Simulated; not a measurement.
**Y2C(OH)2 MXene monolayer in a perpendicular field**

Wanted: the out-of-plane response of the Y2C(OH)2 MXene monolayer. A positive field points along +c.

Calculated with an electronic-structure code; plane-wave DFT, PBE-D4, built-in PAW, in the first sound run; inputs show where later runs differ.

Most raw output is cut from this account.

## (1) The structure

The cell holds 7 atoms: 2 H, 2 O, 2 Y and 1 C. Cell: a = 3.478 Å, b = 3.478 Å, c = 45.423 Å, α = 90.0°, β = 90.0°, γ = 120.0°. Vacuum lies along c.

## (2) Relaxing the slab

The starting cell is a guess, so the in-plane lattice and the atoms are relaxed first, with the slab cut off from its images along the normal.

File input.yaml:

```yaml
crystal:
  lattice:
    - [3.47776, 0.0, 0.0]
    - [-1.73888, 3.0118285083, 0.0]
    - [0.0, 0.0, 45.4226329514]
  atoms:
    - { symbol: H, position: [0.3333333333, 0.6666666667, 0.4204952192] }
    - { symbol: O, position: [0.3333333333, 0.6666666667, 0.4420703666] }
    - { symbol: "Y", position: [0.6666666667, 0.3333333333, 0.4697896984] }
    - { symbol: C, position: [0.0, 0.0, 0.5] }
    - { symbol: "Y", position: [0.3333333333, 0.6666666667, 0.5302103016] }
    - { symbol: O, position: [0.6666666667, 0.3333333333, 0.5579296334] }
    - { symbol: H, position: [0.6666666667, 0.3333333333, 0.5795047808] }
  periodic: [true, true, false]
kpoints:
  mp_grid: { grid: [12, 12, 1] }
hamiltonian:
  xc: pbe
  dispersion: d4
scf:
  occupations: { method: fermi_dirac, width: 0.05 }
  convergence: { dr2_threshold: 1.0e-09 }
relax:
  f_tol: 0.004
  max_steps: 90
  cell: {}
output:
  write_potential: true
  write_density: true
  volumetric_format: npy
```

The run is started by

```bash
$ dft run input.yaml --threads 4 --pin off --max-ram 6144MiB --backend cpu --events-out ev --progress --plain --runs-dir out
```

It took 45 s on 4 threads of Arm Neoverse V1, shared host; peak memory 0.95 GiB.

Step by step:

```tsv
step	energy less that of the first step (eV)	largest force component (eV/Å)	volume (Å³)
1	0.0000	1.0424	475.78
2	-0.0814	0.4384	502.49
3	-0.0527	0.7403	511.39
4	-0.1098	0.3914	499.08
5	-0.1132	0.0326	498.61
6	-0.1132	0.0050	498.76
7	-0.1132	0.0002	498.73
8*	-0.1280	0.0024	498.73
9	-0.1277	0.0019	499.94
10*	-0.1282	0.0020	499.94
```

Relaxation steps marked * repeat the geometry before them on a plane-wave basis chosen anew for their cell, so energy and pressure can jump there. Relaxation step 3 was tried and not accepted.

The run keeps the 12 symmetry operations that it works with, so distortions that break them were not tested.

```tsv
cell as run	before	after	change
a (Å)	3.478	3.565	+2.5 %
b (Å)	3.478	3.565	+2.5 %
```

The atoms that moved most (Å, along periodic axes as changes of fractional coordinates times the final cell, across vacuum about the mean position):

```tsv
atom	dx	dy	dz	length
O6	0.000	0.000	0.036	0.036
O2	0.000	0.000	-0.036	0.036
H7	0.000	0.000	0.025	0.025
H1	0.000	0.000	-0.025	0.025
```

Numbers from this step:

- energy at zero smearing: -9120.9792 eV

The lattice constant a goes from 3.478 to 3.565 Å.

## (3) Single point, field 0, start network

A sawtooth potential applies the field, turning back in the middle of the vacuum. With the dipole correction the typed value is the field outside the slab. The induced dipole is small, so the SCF threshold is tight.

The cell differs from the one that the last finished run ended in (c 45.423 → 25.272 Å).

File input.yaml:

```yaml
crystal:
  lattice:
    - [3.5649762143, 0.0, 0.0]
    - [-1.7824881071, 3.0873599655, 0.0]
    - [0.0, 0.0, 25.2723288799]
  atoms:
    - { symbol: H, position: [0.3333333333, 0.6666666667, 0.3561207217] }
    - { symbol: O, position: [0.3333333333, 0.6666666667, 0.3944399675] }
    - { symbol: "Y", position: [0.6666666667, 0.3333333333, 0.4457463914] }
    - { symbol: C, position: [0.0, 0.0, 0.5] }
    - { symbol: "Y", position: [0.3333333333, 0.6666666667, 0.5542536086] }
    - { symbol: O, position: [0.6666666667, 0.3333333333, 0.6055600325] }
    - { symbol: H, position: [0.6666666667, 0.3333333333, 0.6438792783] }
kpoints:
  mp_grid: { grid: [18, 18, 1] }
  band_path:
    path: [[0, 0, 0], [0.5, 0, 0], [0.33333333, 0.33333333, 0], [0, 0, 0]]
    npoints: 16
hamiltonian:
  xc: pbe
  dispersion: d4
scf:
  occupations: { method: fermi_dirac, width: 0.05 }
  convergence: { dr2_threshold: 1.0e-10 }
efield:
  axis: 3
  dipole_correction: true
  ramp_position: 0.97
  ramp_width: 0.06
  amplitude: 0
output:
  dos: { projected: true, e_range: [-6, 5] }
  bader: true
  write_potential: true
  write_density: true
  volumetric_format: npy
  elf: true
```

It took 32 s on 4 threads; peak memory 0.71 GiB; 2.1 min of CPU time.

This step gave:

* energy at zero smearing: -9120.9800 eV
* dipole along the normal: 3.16e-8 e·Å
* gap along the path: 0.4592 eV
* smallest direct gap along the path: 0.4592 eV
* ionisation energy, upper face: 1.644 eV
* electron affinity, upper face: 1.185 eV
* gap, the smaller of path and mesh: 0.4592 eV

Running mean over a fixed 2.7 Å (it still follows the layers) of the planar mean; the ramp of the sawtooth is left out. The electron's electrostatic potential energy less the Fermi level by z:

```tsv
z (Å)	electron's electrostatic potential energy less the Fermi level (eV)
3.5	1.37
4.0	1.37
4.5	1.37
5.0	1.37
5.5	1.37
6.0	1.36
6.5	1.35
7.0	1.32
7.5	1.17
8.0	0.875
8.5	0.285
9.0	-0.852
9.5	-2.43
10.0	-4.88
10.5	-6.81
11.0	-7.58
11.5	-7.76
12.0	-7.48
12.5	-7.18
13.0	-7.28
13.5	-7.65
14.0	-7.72
14.5	-7.37
15.0	-6.09
15.5	-3.72
16.0	-1.60
16.5	-0.308
17.0	0.658
17.5	0.987
18.0	1.27
18.5	1.34
19.0	1.36
19.5	1.36
20.0	1.37
20.5	1.37
21.0	1.37
21.5	1.37
22.0	1.37
```

The density of states has structure finer than the step of the table below, so its rows give means over 0.2 eV, whole bins alone (the curve runs from -6 to 2.16 eV). Peaks (eV: height): -5.06: 14.7, -4.48: 40.7, -4.43: 26.8, -1.70: 7.10, -0.90: 15.8.

The density of states by energy, zero at the Fermi level of the run, which the smearing sets inside the gap; means over each step:

```tsv
energy (eV)	density of states (states/eV a cell)
-5.6	0
-5.4	0.297
-5.2	4.89
-5.0	8.42
-4.8	3.65
-4.6	12.3
-4.4	11.9
-4.2	0
-4.0	0
-3.8	0
-3.6	0
-3.4	0
-3.2	0
-3.0	0
-2.8	0
-2.6	0
-2.4	0
-2.2	0
-2.0	0.157
-1.8	4.36
-1.6	3.80
-1.4	2.01
-1.2	3.53
-1.0	6.27
-0.8	3.40
-0.6	2.76
-0.4	3.10
-0.2	0.169
0.0	0
0.2	0.140
0.4	0.942
0.6	1.35
0.8	1.86
1.0	1.98
1.2	2.18
1.4	1.88
1.6	2.57
1.8	2.94
2.0	3.40
```

Projected DOS per atom over height of the atomic layer and energy from the Fermi level. Layers: H O Y C Y O H from below.

Values in states/eV, 22 rows by 7 columns, each cell a mean:
```
0.1 0.1 0.6 0.1 0.6 0.1 0.1
0.1 0.1 0.5 0.1 0.5 0.1 0.1
0.2 0.1 0.4 0.1 0.4 0.1 0.2
0.2 0.1 0.4 0.1 0.4 0.1 0.2
0.1 0.1 0.1 0.0 0.1 0.1 0.1
0.0 0.0 0.0 0.0 0.0 0.0 0.0
0.0 0.0 0.1 0.4 0.1 0.0 0.0
0.0 0.0 0.6 1.8 0.6 0.0 0.0
0.0 0.1 1.1 3.2 1.1 0.1 0.0
0.0 0.1 0.5 1.3 0.5 0.1 0.0
0.0 0.2 0.8 2.2 0.8 0.2 0.0
0.0 0.0 0.0 0.0 0.0 0.0 0.0
0.0 0.0 0.0 0.0 0.0 0.0 0.0
0.0 0.0 0.0 0.0 0.0 0.0 0.0
0.0 0.0 0.0 0.0 0.0 0.0 0.0
0.0 0.0 0.0 0.0 0.0 0.0 0.0
0.0 0.0 0.0 0.0 0.0 0.0 0.0
0.0 2.7 0.3 0.1 0.3 2.7 0.0
0.0 3.5 0.4 0.1 0.4 3.5 0.0
0.0 3.0 0.5 0.1 0.5 3.0 0.0
0.0 0.2 0.0 0.0 0.0 0.2 0.0
0.0 0.0 0.0 0.0 0.0 0.0 0.0
```
Columns: height of the atomic layer (Å) from 9 to 16.3 (not evenly spaced); rows upwards: energy from the Fermi level (eV) from -5.96 to 2.14.

Electronic bands along the path, in eV, zero at the Fermi level of the run, which the smearing sets inside the gap:

```tsv
point	band 17	band 18	band 19	band 20	band 21	band 22	band 23	band 24
Γ	-4.43	-1.99	-0.28	-0.28	0.18	0.32	1.39	1.81
halfway	-4.45	-1.46	-1.27	-0.42	1.10	1.16	1.46	2.37
M	-4.47	-1.86	-0.90	-0.42	0.58	3.32	3.36	3.85
halfway	-4.54	-1.77	-1.04	-0.89	1.57	3.52	3.53	4.02
K	-4.74	-1.52	-1.52	-0.88	3.01	3.34	3.34	4.20
halfway	-4.41	-1.48	-1.18	-0.76	1.38	1.46	2.16	2.44
Γ	-4.43	-1.99	-0.28	-0.28	0.18	0.32	1.39	1.81
```

Valence density in the ca plane at fractional y = 0.333, with atoms of Y and O and H within 0.2 Å of it. It is the smooth field of the valence electrons, not physical close to the nuclei.

Values in e/Å³, 5 rows by 16 columns, each cell a mean:
```
0.0 0.0 0.0 0.0 0.0 0.0 0.0 0.0 0.1 1.1 1.1 0.2 0.1 0.7 0.9 0.1
0.0 0.0 0.0 0.0 0.0 0.0 0.0 0.0 0.1 2.5 2.6 0.2 0.1 2.5 4.0 0.5
0.0 0.0 0.0 0.0 0.0 0.0 0.0 0.0 0.1 1.2 1.2 0.2 0.1 0.8 1.1 0.1
0.0 0.0 0.0 0.0 0.0 0.0 0.0 0.0 0.2 0.2 0.2 0.3 0.3 0.2 0.1 0.0
0.0 0.0 0.0 0.0 0.0 0.0 0.0 0.0 0.2 0.1 0.2 0.3 0.3 0.2 0.1 0.0
```
Columns run along c (16.0 Å, from fractional 0.06 to 0.69 of the cell), rows up along a (3.6 Å). Atoms in or near the plane, at fractional coordinates: Y at (0.45, 0.67), O at (0.61, 0.67), H at (0.64, 0.67).

Electrostatic potential energy in the ca plane at fractional y = 0.333, with atoms of Y and O and H within 0.2 Å of it. With pseudopotentials it is smooth inside the atoms' cores, unlike the true potential.

Values in eV, 5 rows by 16 columns, each cell a mean:
```
  3   3   3   3   3   3   3   4   2 -21 -21   2   1  -3  -5   1
  3   3   3   3   3   3   3   4  -1 -38 -39   0   3 -20 -38 -15
  3   3   3   3   3   3   3   4   1 -22 -23   2   2  -4  -7   0
  3   3   3   3   3   3   3   3   4   1   1   3  -4  -2   4   4
  3   3   3   3   3   3   3   3   4   1   2   3  -5  -2   4   4
```
Columns run along c (16.0 Å, from fractional 0.06 to 0.69 of the cell; values clipped at the 3rd and 97th percentile), rows up along a (3.6 Å). Atoms in or near the plane, at fractional coordinates: Y at (0.45, 0.67), O at (0.61, 0.67), H at (0.64, 0.67).

ELF in the ca plane at fractional y = 0.333, with atoms of Y and O and H within 0.2 Å of it. It is the smooth field of the valence electrons, not physical close to the nuclei.

Ten even steps from '0' (0.00) to '9' (0.97), each cell a mean:
```
00000000000000000000001102564224310015764321
00000000000000000000000026888611210158877875
00000000000000000000000038747830110267459997
00000000000000000000000037868720110168668996
00000000000000000000000014887412310037876653
00000000000000000000012311232245410002553210
00000000000000000000124552002577412210000000
00000000000000000000124663013677412320000000
00000000000000000000113431001356411100221100
```
Columns run along c (16.0 Å, from fractional 0.06 to 0.69 of the cell), rows up along a (3.6 Å). Atoms in or near the plane, at fractional coordinates: Y at (0.45, 0.67), O at (0.61, 0.67), H at (0.64, 0.67).

The gap is 0.46 eV, with the valence edge 1.64 eV and the conduction edge 1.19 eV under the upper vacuum level.

## (4) Single point, field 0.05 V/Å

Changes to input.yaml since step 3:

```diff
@@ -29,6 +29,4 @@
   ramp_width: 0.06
-  amplitude: 0
+  amplitude: 0.05
 output:
-  dos: { projected: true, e_range: [-6, 5] }
-  bader: true
   write_potential: true
@@ -36,2 +34 @@
   volumetric_format: npy
-  elf: true
```

Run time: 18 s. Hardware: 4 threads; peak memory 0.69 GiB; 71 s of CPU time.

The dipole is 0.0241 e·Å, and the gap 0.413 eV.

## (5) Atoms held, field -0.05 V/Å

Changes to input.yaml since step 4:

```diff
@@ -29,3 +29,3 @@
   ramp_width: 0.06
-  amplitude: 0.05
+  amplitude: -0.05
 output:
```

It took 18 s on 4 threads; peak memory 0.69 GiB.

The dipole is -0.0241 e·Å, and the gap 0.413 eV.

## (6) Single point, field 0.1 V/Å

Changes to input.yaml since step 5:

```diff
@@ -27,5 +27,5 @@
   dipole_correction: true
-  ramp_position: 0.97
-  ramp_width: 0.06
-  amplitude: -0.05
+  ramp_position: 0.9213
+  ramp_width: 0.1575
+  amplitude: 0.1
 output:
```

Elapsed: 19 s, on 4 threads; peak memory 0.69 GiB; 74 s of CPU time.

The dipole is 0.0492 e·Å, and the gap 0.333 eV.

## (7) Single point, field 0.2 V/Å

Changes to input.yaml since step 6:

```diff
@@ -29,3 +29,3 @@
   ramp_width: 0.1575
-  amplitude: 0.1
+  amplitude: 0.2
 output:
```

Run time: 21 s. Hardware: 4 threads; peak memory 0.69 GiB.

The dipole is 0.110 e·Å, and the gap 0.178 eV.

## (8) Atoms held, field 0.3 V/Å

Changes to input.yaml since step 7:

```diff
@@ -27,6 +27,8 @@
   dipole_correction: true
-  ramp_position: 0.9213
-  ramp_width: 0.1575
-  amplitude: 0.2
+  ramp_position: 0.9184
+  ramp_width: 0.1632
+  amplitude: 0.3
 output:
+  dos: { projected: true, e_range: [-6, 5] }
+  bader: true
   write_potential: true
@@ -34 +36,2 @@
   volumetric_format: npy
+  elf: true
```

Wall time 45 s (4 threads); peak memory 0.7 GiB; 2.9 min of CPU time.

The dipole is 0.190 e·Å, and the gap 0.078 eV.

## (9) Response, atoms held

This step: plane-wave DFT, PBE-D4, built-in PAW; response to a field along the normal, atoms held.

The dipoles give the slope, and the difference of two potentials shows where the field is screened.

This step gave:

| Quantity | Value |
| --- | --- |
| equivalent conductor thickness p/(ε₀AE) | 8.018 Å |
| distance between the outer atoms | 7.272 Å |

The dipole of the cell by applied field:

```tsv
applied field (V/Å)	dipole of the cell (e·Å)
-0.050	-0.0241
0.000	0
0.050	0.0241
0.100	0.0492
0.200	0.110
0.300	0.190
```

Local field over the applied field, running mean. From the potentials at -0.05 and 0.05 V/Å; running mean over 2.5 Å. The local field over applied field by z:

```tsv
z (Å)	local field over applied field
4.5	0.989
5.0	0.981
5.5	0.969
6.0	0.949
6.5	0.917
7.0	0.865
7.5	0.782
8.0	0.661
8.5	0.521
9.0	0.384
9.5	0.271
10.0	0.193
10.5	0.142
11.0	0.105
11.5	0.0758
12.0	0.0442
12.5	0.0192
13.0	0.0278
13.5	0.0596
14.0	0.0879
14.5	0.122
15.0	0.162
15.5	0.225
16.0	0.318
16.5	0.446
17.0	0.585
17.5	0.720
18.0	0.825
18.5	0.892
19.0	0.933
19.5	0.959
20.0	0.975
20.5	0.985
21.0	0.991
```

The induced electron density oscillates, so the rows of the table below give means over windows of 0.5 Å about each position, cut where the curve ends. Its maxima inside the range that stand out by 2 % of the span (Å: e/Å³ per V/Å): 8.85: 0.00269, 9.97: 0.00106, 11.23: 0.00116, 14.88: 8.3e-4, 15.58: -2.3e-4. Its minima: 9.69: 2.3e-4, 10.39: -8.2e-4, 14.04: -0.00116, 15.30: -0.00106, 16.43: -0.00269.

Electrons, planar mean, per unit field. Induced electron density against z; means over each step:

z (Å), induced electron density (e/Å³ per V/Å) and a bar from the least value:
```
      4.5    0.00005 ################
      5.0    0.00009 ################
      5.5    0.00014 #################
      6.0    0.00023 #################
      6.5    0.00036 ##################
      7.0    0.00057 ###################
      7.5    0.00092 #####################
      8.0    0.00150 #########################
      8.5    0.00234 ##############################
      9.0    0.00226 ##############################
      9.5    0.00065 ####################
     10.0    0.00051 ###################
     10.5   -0.00055 ############
     11.0    0.00064 ####################
     11.5    0.00094 #####################
     12.0    0.00040 ##################
     12.5    0.00000 ################
     13.0   -0.00012 ###############
     13.5   -0.00064 ############
     14.0   -0.00103 #########
     14.5   -0.00004 ###############
     15.0    0.00029 #################
     15.5   -0.00057 ############
     16.0   -0.00135 #######
     16.5   -0.00255 
     17.0   -0.00195 ####
     17.5   -0.00119 ########
     18.0   -0.00074 ###########
     18.5   -0.00046 #############
     19.0   -0.00029 ##############
     19.5   -0.00018 ###############
     20.0   -0.00011 ###############
     20.5   -0.00007 ###############
     21.0   -0.00004 ###############
```

The smaller of the gaps on the path and on the k-mesh, counted as 0 under 0.03 eV. Gap against applied field:

```tsv
applied field (V/Å)	gap (eV)
-0.050	0.413
0.000	0.459
0.050	0.413
0.100	0.333
0.200	0.178
0.300	0.0775
```

By hand: between -0.05 and 0.05 V/Å the dipole changes by 0.04819 e·Å, a slope of 0.4819 e·Å²/V. A perfect conductor of thickness t has p = ε₀AEt, so t = 180.95 × 0.4819 / 11.006 = 7.92 Å (e/ε₀ = 180.95 V·Å, A in Å²).

The induced dipole is that of a conductor 8.02 Å thick.

## (10) With spin-orbit coupling, k-mesh 12×12×1

This step: plane-wave DFT, PBE, fully relativistic PAW with spin-orbit coupling.

Heavy atoms split their bands by spin-orbit coupling, so this run uses fully relativistic files and two-component states.

Changes to input.yaml since step 8:

```diff
@@ -14,12 +14,13 @@
 kpoints:
-  mp_grid: { grid: [18, 18, 1] }
-  band_path:
-    path: [[0, 0, 0], [0.5, 0, 0], [0.33333333, 0.33333333, 0], [0, 0, 0]]
-    npoints: 16
+  mp_grid: { grid: [12, 12, 1] }
+  band_path: { path: [[0, 0, 0], [0.12, 0, 0]], npoints: 24 }
 hamiltonian:
   xc: pbe
-  dispersion: d4
+  pseudopotentials: { kind: paw_fr }
+magnetization:
+  noncollinear: true
+  spin_orbit: true
 scf:
   occupations: { method: fermi_dirac, width: 0.05 }
-  convergence: { dr2_threshold: 1.0e-10 }
+  convergence: { dr2_threshold: 1.0e-09 }
 efield:
@@ -27,8 +28,6 @@
   dipole_correction: true
-  ramp_position: 0.9184
-  ramp_width: 0.1632
-  amplitude: 0.3
+  ramp_position: 0.97
+  ramp_width: 0.06
+  amplitude: 0
 output:
-  dos: { projected: true, e_range: [-6, 5] }
-  bader: true
   write_potential: true
@@ -36,2 +35 @@
   volumetric_format: npy
-  elf: true
```

Run time: 56 s. Hardware: 4 threads; peak memory 1.7 GiB; 3.7 min of CPU time.

Numbers from this step:

```
energy at zero smearing            : -9121.5550 eV
dipole along the normal            : 1.97e-6 e·Å
gap along the path                 : 0.4538 eV
smallest direct gap along the path : 0.4538 eV
ionisation energy, upper face      : 1.638 eV
gap, the smaller of path and mesh  : 0.4538 eV
```

(Part 1 of 2 ends here.)

[Logs are printed without paths, hosts, clocks, repeated set-up lines and the standing remarks that a program may print on its own settings, such as how far it seeks lower states.]

[Hosts, paths, dates, database ids (printed as entryN), source tags and the programs' standing remarks are cut or masked in the printed files.]

[Maps of the electrostatic potential energy from the program leave out the sawtooth potential of an applied field or a dipole correction, so their vacuum need not be flat; planar profiles and work functions include it.]

[The density of states shown here was stored with 400 of the rows of the run's finer table, so its peaks can read low, often by over a quarter, or be missed, and its means over a window can be off by a tenth or more.]
